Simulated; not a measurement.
**SnO2 (Pnnm): a band-gap study from LDA to G0W0 at the band limit**

Aim: a best estimate of the quasiparticle gap of SnO2 (Pnnm), with each correction and its cost laid out.

Method: density functionals, hybrids, G0W0, plane waves, PAW.

Most raw output is cut from this account.

In doubt: masses and optical values from hybrid runs of this build are listed as unsure (step 12), which bears on the screening that GW takes from such a start.

## Step 1: The structure

Symmetry: Pnnm, No. 58, orthorhombic system. The conventional cell has a = 4.788 Å, b = 4.867 Å, c = 3.241 Å, α = 90.00°, β = 90.00°, γ = 90.00°. Nearest to Sn lie 6 O at 2.09 to 2.10 Å. O has 3 Sn at 2.09 to 2.10 Å nearest. Farther neighbours and most contacts between anions are not listed.

The cell and positions are those that the Materials Project relaxed with its own functionals (PBE, PBE+U or r2SCAN), kept fixed. This is not the form that SnO2 usually takes at ambient conditions. At the settings of the band run the largest force is still 0.18 eV/Å.

## Step 2: LDA bands

Levels along a band path, at the cheap level, show where the edges lie and whether the meshes to come will hold them.

This step: DFT, LDA, plane waves, PAW; PAW set soft_1.

input.yaml reads:

```yaml
crystal:
  lattice:
    - [4.788004, 0.0, 0.0]
    - [0.0, 4.866582, 0.0]
    - [0.0, 0.0, 3.240898]
  atoms:
    - { symbol: Sn, position: [0.5, 0.5, 0.5] }
    - { symbol: Sn, position: [0.0, 0.0, 0.0] }
    - { symbol: O, position: [0.291855, 0.321042, 0.0] }
    - { symbol: O, position: [0.791855, 0.178958, 0.5] }
    - { symbol: O, position: [0.208145, 0.821042, 0.5] }
    - { symbol: O, position: [0.708145, 0.678958, 0.0] }
kpoints:
  mp_grid: { grid: [6, 6, 8] }
  band_path:
    path:
      - [[0.0, 0.0, 0.0], [0.5, 0.0, 0.0], [0.5, 0.5, 0.0], [0.0, 0.5, 0.0], [0.0, 0.0, 0.0], [0.0, 0.0, 0.5], [0.5, 0.0, 0.5], [0.5, 0.5, 0.5], [0.0, 0.5, 0.5], [0.0, 0.0, 0.5]]
      - [[0.5, 0.0, 0.0], [0.5, 0.0, 0.5]]
      - [[0.0, 0.5, 0.0], [0.0, 0.5, 0.5]]
      - [[0.5, 0.5, 0.0], [0.5, 0.5, 0.5]]
    npoints: 10
hamiltonian:
  xc: lda
  pseudopotentials: { kind: paw, paw: { folder: soft_1 }, xc_functional: pbe }
scf:
  occupations: { method: fermi_dirac, width: 0.02 }
  n_extra_bands: 6
output:
  eigenvalues: true
  forces: true
  stress: true
  write_density: true
  write_potential: true
  elf: true
  volumetric_format: npy
```

The run is started by

```
$ dft run input.yaml --threads 2 --pin off --max-ram 92160MiB --backend cuda --events-out ev --progress --plain --runs-dir out --devices 1 --max-vram 13GiB
```

The job ended after 6.3 s (1 × NVIDIA H100 80GB HBM3 (shared by 6 runs) with 2 threads of AMD EPYC 7R13 (Zen 3), shared host; peak memory 0.95 GiB; 8.7 s of CPU time).

Numbers from this step:

- pressure: -11.45 GPa
- filled bands: 26
- gap: 0.6752 eV
- valence top at: k = (0.100, 0.000, 0.000)
- conduction bottom at: Γ
- least direct gap: 0.6861 eV

The gap is indirect, with the least direct gap 0.011 eV higher. The pressure of -11 GPa says that this functional would shrink the cell; it is kept.

The electronic bands at the labelled points (eV, zero at the top of the highest nominally filled band):

```csv
point,band 23,band 24,band 25,band 26,band 27,band 28,band 29,band 30
Γ,-1.16,-0.64,-0.63,-0.01,0.68,5.51,5.86,6.01
halfway,-1.15,-1.15,-0.59,-0.12,1.93,4.99,6.08,6.25
X,-1.14,-1.14,-0.44,-0.44,3.71,3.71,6.42,6.42
halfway,-1.19,-1.19,-0.60,-0.60,3.95,3.95,6.71,6.71
S,-1.26,-1.26,-0.73,-0.73,4.17,4.17,7.00,7.00
halfway,-1.19,-1.19,-0.64,-0.64,4.02,4.02,6.95,6.95
Y,-1.12,-1.12,-0.57,-0.57,3.87,3.87,6.87,6.87
halfway,-1.17,-1.12,-0.61,-0.31,2.02,5.10,6.32,6.42
Γ,-1.16,-0.64,-0.63,-0.01,0.68,5.51,5.86,6.01
halfway,-2.47,-0.74,-0.67,-0.39,3.20,6.19,7.86,7.97
Z,-1.47,-1.47,-1.05,-1.05,5.44,5.44,9.18,9.18
halfway,-1.34,-1.34,-0.87,-0.87,5.56,5.56,8.28,8.28
U,-0.83,-0.83,-0.73,-0.73,5.74,5.74,7.58,7.58
halfway,-1.01,-1.01,-0.73,-0.73,4.84,4.84,8.19,8.19
R,-0.85,-0.85,-0.66,-0.66,4.23,4.23,8.43,8.43
halfway,-0.96,-0.96,-0.78,-0.78,4.76,4.76,8.10,8.10
T,-1.04,-1.04,-0.62,-0.62,5.64,5.64,7.36,7.36
halfway,-1.24,-1.24,-1.02,-1.02,5.52,5.52,8.14,8.14
Z,-1.47,-1.47,-1.05,-1.05,5.44,5.44,9.18,9.18
jump to X,-1.14,-1.14,-0.44,-0.44,3.71,3.71,6.42,6.42
halfway,-1.27,-1.27,-0.58,-0.58,4.83,4.83,8.17,8.17
U,-0.83,-0.83,-0.73,-0.73,5.74,5.74,7.58,7.58
jump to Y,-1.12,-1.12,-0.57,-0.57,3.87,3.87,6.87,6.87
halfway,-1.26,-1.26,-0.76,-0.76,4.88,4.88,8.19,8.19
T,-1.04,-1.04,-0.62,-0.62,5.64,5.64,7.36,7.36
jump to S,-1.26,-1.26,-0.73,-0.73,4.17,4.17,7.00,7.00
```

Electrostatic potential energy in the ab plane at fractional z = 0.000, with atoms of Sn and O within 0.2 Å of it. With pseudopotentials it is smooth inside the atoms' cores, unlike the true potential.

Values in eV, 14 rows by 14 columns, each cell a mean:
```
 13  -4 -18   1  10  14  15  15  15  13   8  -8 -16   5
-14 -18  -9   6  11  14  15  15  14  12   9   1 -14 -17
 -9  -4   5  10  12  14  14  14   9  -6 -11  -2   1  -6
  8   9  11  12  13  13  14  12  -7 -26 -28 -19   4   9
 13  13  13  14  13  13  12  10 -13 -28 -28 -21   5  13
 15  15  15  14  13  12  11  10  -1 -19 -21  -6  12  15
 16  15  15  13  11  11  10  10   9   6   6  12  15  16
 15  15  12  -3 -11  -2   9  10  11  12  13  15  15  15
 14  13   0 -24 -28 -23   2  11  12  13  13  14  14  14
 11  10  -6 -28 -28 -25   1  13  13  13  13  13  12  11
  0   4   1 -18 -22 -11  10  14  14  13  12  10   6   2
-17 -14  -2   4   5  11  14  15  14  13  11   5  -8 -17
  2 -12 -15   4  11  14  15  15  14  13   9  -4 -18  -6
 16   3 -18   0  10  14  15  15  15  13   8 -10 -13  12
```
Columns run along a (4.8 Å; values clipped at the 3rd and 97th percentile), rows up along b (4.9 Å). Atoms in or near the plane, at fractional coordinates: Sn at (0.00, 0.00), O at (0.29, 0.32), O at (0.71, 0.68).

ELF in the ab plane at fractional z = 0.000, with atoms of Sn and O within 0.2 Å of it. It is the smooth field of the valence electrons, not physical close to the nuclei.

Values, 14 rows by 14 columns, each cell a mean:
```
0.01 0.05 0.18 0.16 0.07 0.03 0.02 0.05 0.14 0.21 0.19 0.19 0.13 0.02
0.11 0.17 0.19 0.13 0.06 0.02 0.04 0.25 0.52 0.62 0.57 0.34 0.21 0.13
0.19 0.18 0.14 0.08 0.04 0.03 0.10 0.52 0.77 0.82 0.80 0.69 0.40 0.21
0.12 0.09 0.07 0.04 0.02 0.03 0.17 0.64 0.82 0.70 0.58 0.78 0.68 0.30
0.08 0.03 0.03 0.03 0.03 0.04 0.15 0.58 0.76 0.55 0.44 0.78 0.77 0.41
0.04 0.03 0.08 0.16 0.16 0.10 0.09 0.34 0.66 0.74 0.78 0.85 0.73 0.34
0.03 0.16 0.44 0.60 0.57 0.38 0.16 0.13 0.37 0.63 0.74 0.71 0.49 0.14
0.08 0.43 0.75 0.83 0.78 0.69 0.43 0.13 0.12 0.25 0.35 0.29 0.14 0.03
0.16 0.59 0.83 0.76 0.57 0.70 0.69 0.28 0.08 0.05 0.06 0.04 0.03 0.03
0.17 0.54 0.80 0.64 0.41 0.71 0.79 0.43 0.10 0.03 0.02 0.03 0.05 0.07
0.17 0.32 0.66 0.78 0.77 0.83 0.77 0.37 0.07 0.02 0.04 0.08 0.12 0.15
0.17 0.20 0.34 0.62 0.75 0.73 0.57 0.20 0.04 0.03 0.07 0.14 0.19 0.18
0.03 0.10 0.20 0.26 0.37 0.36 0.22 0.05 0.02 0.04 0.10 0.18 0.17 0.06
0.00 0.03 0.16 0.17 0.11 0.07 0.03 0.01 0.02 0.05 0.11 0.19 0.11 0.01
```
Columns run along a (4.8 Å), rows up along b (4.9 Å). Atoms in or near the plane, at fractional coordinates: Sn at (0.00, 0.00), O at (0.29, 0.32), O at (0.71, 0.68).

## Step 3: LDA+SOC

The many-body steps leave out spin-orbit coupling, so its effect is taken from a two-component run, with twice the bands.

This step: DFT, LDA with spin-orbit coupling, plane waves, PAW; PAW set soft_1.

input.yaml, the sections that differ from step 2:

```yaml
kpoints:
  mp_grid: { grid: [6, 6, 8] }
  band_path:
    path:
      - [0.0, 0.0, 0.0]
      - [0.5, 0.0, 0.0]
      - [0.5, 0.5, 0.0]
      - [0.0, 0.5, 0.0]
      - [0.0, 0.0, 0.5]
      - [0.5, 0.0, 0.5]
      - [0.5, 0.5, 0.5]
      - [0.0, 0.5, 0.5]
      - [0.1, 0.0, 0.0]
    npoints: 1
hamiltonian:
  xc: lda
  pseudopotentials: { kind: paw_fr, paw: { folder: soft_1 }, xc_functional: pbe }
scf:
  occupations: { method: fermi_dirac, width: 0.02 }
  n_extra_bands: 12
magnetization:
  noncollinear: true
  spin_orbit: true
# crystal, output: as in step 2
```

It took 35 s on 1 × NVIDIA H100 80GB HBM3 (shared by 6 runs) with 2 threads; peak memory 1.2 GiB; 60 s of CPU time.

This step gave:

```
pressure             : -11.49 GPa
gap                  : 0.6814 eV
valence top at       : k = (0.100, 0.000, 0.000)
conduction bottom at : Γ
least direct gap     : 0.6917 eV
```

The gap stands +0.01 eV against LDA.

## Step 4: r2SCAN

r2SCAN sits between gradient functionals and hybrids in what it does to gaps, at little more than semilocal cost.

This step: DFT, r2SCAN, plane waves, PAW; PAW set soft_1.

input.yaml, as its differences from that of step 3:

```diff
@@ -27,10 +27,7 @@
 hamiltonian:
-  xc: lda
-  pseudopotentials: { kind: paw_fr, paw: { folder: soft_1 }, xc_functional: pbe }
+  xc: r2scan
+  pseudopotentials: { kind: paw, paw: { folder: soft_1 } }
 scf:
-  occupations: { method: fermi_dirac, width: 0.02 }
-  n_extra_bands: 12
-magnetization:
-  noncollinear: true
-  spin_orbit: true
+  occupations: { method: fixed }
+  n_extra_bands: 6
 output:
```

It took 12 s on 1 × NVIDIA H100 80GB HBM3 (shared by 6 runs) with 2 threads; peak memory 1 GiB; 17 s of CPU time.

This step gave:

```yaml
pressure: -8.313 GPa
gap: 1.412 eV
valence_top_at: Γ
conduction_bottom_at: Γ
least_direct_gap: 1.412 eV
```

The gap stands +0.74 eV against LDA.

## Step 5: HSE06

HSE06 mixes in a quarter of exact exchange at short range. Exchange couples all pairs of k points, which makes a full band path dear, so levels are read on the mesh and at chosen points.

This step: DFT, HSE06, plane waves, PAW; PAW set soft_1.

input.yaml, as its differences from that of step 4:

```diff
@@ -13,3 +13,3 @@
 kpoints:
-  mp_grid: { grid: [6, 6, 8] }
+  mp_grid: { grid: [4, 4, 4] }
   band_path:
@@ -27,3 +27,3 @@
 hamiltonian:
-  xc: r2scan
+  xc: hse06
   pseudopotentials: { kind: paw, paw: { folder: soft_1 } }
@@ -34,7 +34 @@
   eigenvalues: true
-  forces: true
-  stress: true
-  write_density: true
-  write_potential: true
-  elf: true
-  volumetric_format: npy
```

Run time: 23 s. Hardware: 1 × NVIDIA H100 80GB HBM3 (shared by 6 runs) with 2 threads; peak memory 1.4 GiB; 24 s of CPU time.

This step gave:

```yaml
gap: 2.426 eV
valence_top_at: Γ
conduction_bottom_at: Γ
least_direct_gap: 2.426 eV
```

The gap stands +1.75 eV against LDA.

## Step 6: PBE0

PBE0 differs from HSE06 by long-range exchange, so the pair shows what that tail is worth.

This step: DFT, PBE0, plane waves, PAW; PAW set soft_1.

input.yaml, as its differences from that of step 5:

```diff
@@ -27,3 +27,3 @@
 hamiltonian:
-  xc: hse06
+  xc: pbe0
   pseudopotentials: { kind: paw, paw: { folder: soft_1 } }
```

Run time: 28 s. Hardware: 1 × NVIDIA H100 80GB HBM3 (shared by 6 runs) with 2 threads; peak memory 1.4 GiB; 28 s of CPU time.

This step gave:

| Property | Result |
| --- | --- |
| gap | 3.137 eV |
| valence top at | Γ |
| conduction bottom at | Γ |
| least direct gap | 3.137 eV |

The gap stands +2.46 eV against LDA.

## Step 7: Dielectric tensor

The response to a uniform field gives ε∞, a yardstick for the screening that GW builds on its mesh.

This step: dielectric response by perturbation theory, LDA, plane waves, PAW; PAW set soft_1.

input.yaml reads:

```yaml
crystal:
  lattice:
    - [4.788004, 0.0, 0.0]
    - [0.0, 4.866582, 0.0]
    - [0.0, 0.0, 3.240898]
  atoms:
    - { symbol: Sn, position: [0.5, 0.5, 0.5] }
    - { symbol: Sn, position: [0.0, 0.0, 0.0] }
    - { symbol: O, position: [0.291855, 0.321042, 0.0] }
    - { symbol: O, position: [0.791855, 0.178958, 0.5] }
    - { symbol: O, position: [0.208145, 0.821042, 0.5] }
    - { symbol: O, position: [0.708145, 0.678958, 0.0] }
kpoints:
  mp_grid: { grid: [4, 4, 6] }
hamiltonian:
  xc: lda
  pseudopotentials: { kind: paw, paw: { folder: soft_1 }, xc_functional: pbe }
scf:
  occupations: { method: fixed }
dielectric: {}
```

Elapsed: 45 s, on 1 × NVIDIA H100 80GB HBM3 (shared by 6 runs) with 2 threads; peak memory 1.9 GiB; 49 s of CPU time.

Numbers from this step:

```
stated error of ε∞ : 0.023
```

One over ε∞ averages 0.20, somewhat under the quarter of exact exchange in PBE0.

High-frequency dielectric tensor:

```
4.99 0.00 0.00
0.00 4.99 0.00
0.00 0.00 5.26
```

## Step 8: G0W0, 4×4×6 mesh, 98 empty bands, screening to 69 eV, PAW set soft_1 files

G0W0 replaces the xc potential by the self-energy, built once from these orbitals. Only a window of levels is corrected, while the sums run over the empty bands that the input names. This step takes PAW set soft_1 files.

This step: G0W0 on LDA, plane waves, PAW; PAW set soft_1.

input.yaml, as its differences from that of step 7:

```diff
@@ -19,2 +19,7 @@
   occupations: { method: fixed }
-dielectric: {}
+gw:
+  n_empty_bands: 98
+  ecut_chi: 69
+  qp_bands: [v2, c2]
+  qp_kpoints: band_edges
+  screening: { model: contour_deformation }
```

Elapsed: 28 s, on 1 × NVIDIA H100 80GB HBM3 (shared by 6 runs) with 2 threads; peak memory 1.2 GiB.

Numbers from this step:

* bands summed: 124
* RPA ε∞ on this mesh (eigenvalues): 5.268, 5.557, 5.581
* plane waves in the screening matrix: 97
* G0W0 gap on the mesh: 1.873 eV
* k of the valence top: 0, 0, 0
* k of the conduction bottom: 0, 0, 0
* starting gap on the mesh: 0.6854 eV
* least direct G0W0 gap on the computed points: 1.873 eV

The gap on the mesh goes from 0.69 eV to 1.87 eV, a correction of +1.19 eV. Between the two edge states, bare exchange in place of the xc potential would open the gap by 8.59 eV, and correlation takes back 7.40 eV.

## Step 9: G0W0, 4×4×6 mesh, 277 empty bands, screening to 138 eV, PAW set soft_1 files

Another rung: the empty bands reach about as high as the screening cutoff, so the two stay in balance.

input.yaml, as its differences from that of step 8:

```diff
@@ -20,4 +20,4 @@
 gw:
-  n_empty_bands: 98
-  ecut_chi: 69
+  n_empty_bands: 277
+  ecut_chi: 138
   qp_bands: [v2, c2]
```

Run time: 88 s. Hardware: 1 × NVIDIA H100 80GB HBM3 (shared by 6 runs) with 2 threads; peak memory 1.8 GiB.

This step gave:

* bands summed: 303
* RPA ε∞ on this mesh (eigenvalues): 5.182, 5.449, 5.475
* plane waves in the screening matrix: 275
* G0W0 gap on the mesh: 1.930 eV
* k of the valence top: 0, 0, 0
* k of the conduction bottom: 0, 0, 0
* starting gap on the mesh: 0.6854 eV
* least direct G0W0 gap on the computed points: 1.930 eV

Against the run with 4×4×6 mesh, 98 empty bands, screening to 69 eV, PAW set soft_1 files, the gap moves by +0.06 eV.

## Step 10: G0W0, 4×4×6 mesh, 598 empty bands, screening to 230 eV, PAW set soft_1 files

input.yaml, as its differences from that of step 9:

```diff
@@ -20,4 +20,4 @@
 gw:
-  n_empty_bands: 277
-  ecut_chi: 138
+  n_empty_bands: 598
+  ecut_chi: 230.0
   qp_bands: [v2, c2]
```

Wall time 72 s (1 × NVIDIA H100 80GB HBM3 (shared by 6 runs) with 2 threads); peak memory 4 GiB; 2.1 min of CPU time.

Numbers from this step:

| Property | Result |
| --- | --- |
| bands summed | 624 |
| RPA ε∞ on this mesh (eigenvalues) | 5.140, 5.409, 5.435 |
| plane waves in the screening matrix | 583 |
| q-points in the mesh | 96 |
| G0W0 gap on the mesh | 1.950 eV |
| k of the valence top | 0, 0, 0 |
| k of the conduction bottom | 0, 0, 0 |
| starting gap on the mesh | 0.6854 eV |
| Z at the valence top | 0.7269 |
| Z at the conduction bottom | 0.7902 |
| least direct G0W0 gap on the computed points | 1.950 eV |

Against the run with 4×4×6 mesh, 277 empty bands, screening to 138 eV, PAW set soft_1 files, the gap moves by +0.02 eV.

Limits: finite bands, cutoff and mesh; no spin-orbit coupling; coarse k mesh. v1 is the top filled band, c1 the lowest empty one. The levels before and after the correction (eV, zero at the valence-band top of each column):

```csv
,conduction bottom,valence top
Kohn-Sham,0.69,0.00
G0W0,1.95,0.00
```

```csv
,level,occupation,energy (eV)
Kohn-Sham,Γ v2,2,-0.619
Kohn-Sham,Γ v1,2,0.000
Kohn-Sham,Γ c1,0,0.685
Kohn-Sham,Γ c2,0,5.524
G0W0,Γ v2,2,-0.617
G0W0,Γ v1,2,0.000
G0W0,Γ c1,0,1.950
G0W0,Γ c2,0,7.282
```

How the two edges are built up, in eV (the quasiparticle level is the starting level plus Σx plus Σc less Vxc):

```csv
run,edge,start,Σx,Σc,Vxc,Z,QP
124 bands,valence top,8.29,-26.11,4.99,-20.92,0.73,8.08
124 bands,conduction bottom,8.97,-15.73,-2.41,-19.13,0.80,9.95
303 bands,valence top,8.29,-26.11,4.70,-20.92,0.73,7.80
303 bands,conduction bottom,8.97,-15.73,-2.64,-19.13,0.79,9.73
624 bands,valence top,8.29,-26.11,4.49,-20.92,0.73,7.58
624 bands,conduction bottom,8.97,-15.73,-2.83,-19.13,0.79,9.53
```

## Step 11: G0W0@LDA, 4×4×4 mesh, 277 empty bands, screening to 138 eV, PAW set soft_1 files

Only the mesh changes. It samples the long-range screening, which converges on its own terms. Bands and cutoff differ from the step before, so it is read against an earlier run that matches them.

input.yaml, as its differences from that of step 10:

```diff
@@ -13,3 +13,3 @@
 kpoints:
-  mp_grid: { grid: [4, 4, 6] }
+  mp_grid: { grid: [4, 4, 4] }
 hamiltonian:
@@ -20,4 +20,4 @@
 gw:
-  n_empty_bands: 598
-  ecut_chi: 230.0
+  n_empty_bands: 277
+  ecut_chi: 138
   qp_bands: [v2, c2]
```

It took 53 s on 1 × NVIDIA H100 80GB HBM3 (shared by 6 runs) with 2 threads; peak memory 1.6 GiB.

Numbers from this step:

* bands summed: 303
* RPA ε∞ on this mesh (eigenvalues): 5.433, 5.880, 5.913
* plane waves in the screening matrix: 275
* G0W0 gap on the mesh: 1.909 eV
* k of the valence top: 0, 0, 0
* k of the conduction bottom: 0, 0, 0
* starting gap on the mesh: 0.6843 eV
* least direct G0W0 gap on the computed points: 1.909 eV

Against the run with 4×4×6 mesh, 277 empty bands, screening to 138 eV, PAW set soft_1 files, the gap moves by −0.02 eV.

## Step 12: G0W0@HSE06, 4×4×6 mesh, 277 empty bands, screening to 138 eV, PAW set soft_1 files

One-shot GW remembers its start. Another functional's orbitals and levels show by how much.

This step: G0W0 on HSE06, plane waves, PAW; PAW set soft_1.

input.yaml, as its differences from that of step 11:

```diff
@@ -13,6 +13,6 @@
 kpoints:
-  mp_grid: { grid: [4, 4, 4] }
+  mp_grid: { grid: [4, 4, 6] }
 hamiltonian:
-  xc: lda
-  pseudopotentials: { kind: paw, paw: { folder: soft_1 }, xc_functional: pbe }
+  xc: hse06
+  pseudopotentials: { kind: paw, paw: { folder: soft_1 } }
 scf:
```

The job ended after 2 min (1 × NVIDIA H100 80GB HBM3 (shared by 6 runs) with 2 threads; peak memory 2.2 GiB; 2.6 min of CPU time).

This step gave:

| Item | Value |
| --- | --- |
| bands summed | 303 |
| RPA ε∞ on this mesh (eigenvalues) | 3.518, 3.547, 3.842 |
| plane waves in the screening matrix | 275 |
| G0W0 gap on the mesh | 2.958 eV |
| k of the valence top | 0, 0, 0 |
| k of the conduction bottom | 0, 0, 0 |
| starting gap on the mesh | 2.425 eV |
| least direct G0W0 gap on the computed points | 2.958 eV |

Against the run with 4×4×6 mesh, 277 empty bands, screening to 138 eV, PAW set soft_1 files on LDA, the gap moves by +1.03 eV, while the start moved by +1.74 eV.

(Continued in part 2 of 2.)

[Paths, hosts, dates, memory and timing lines, banners, echoed tables and standing remarks are left out of the program output.]

[Logs are printed without paths, hosts, clocks, repeated set-up lines and the standing remarks that a program may print on its own settings, such as how far it seeks lower states.]

[Runs of the session that timed out or met a known fault of the program may be left out.]

[Cells called generated may have been cut or substituted from an entry of the Crystallography Open Database or the Materials Project.]

[Hosts, paths, dates, database ids (printed as entryN), source tags and the programs' standing remarks are cut or masked in the printed files.]
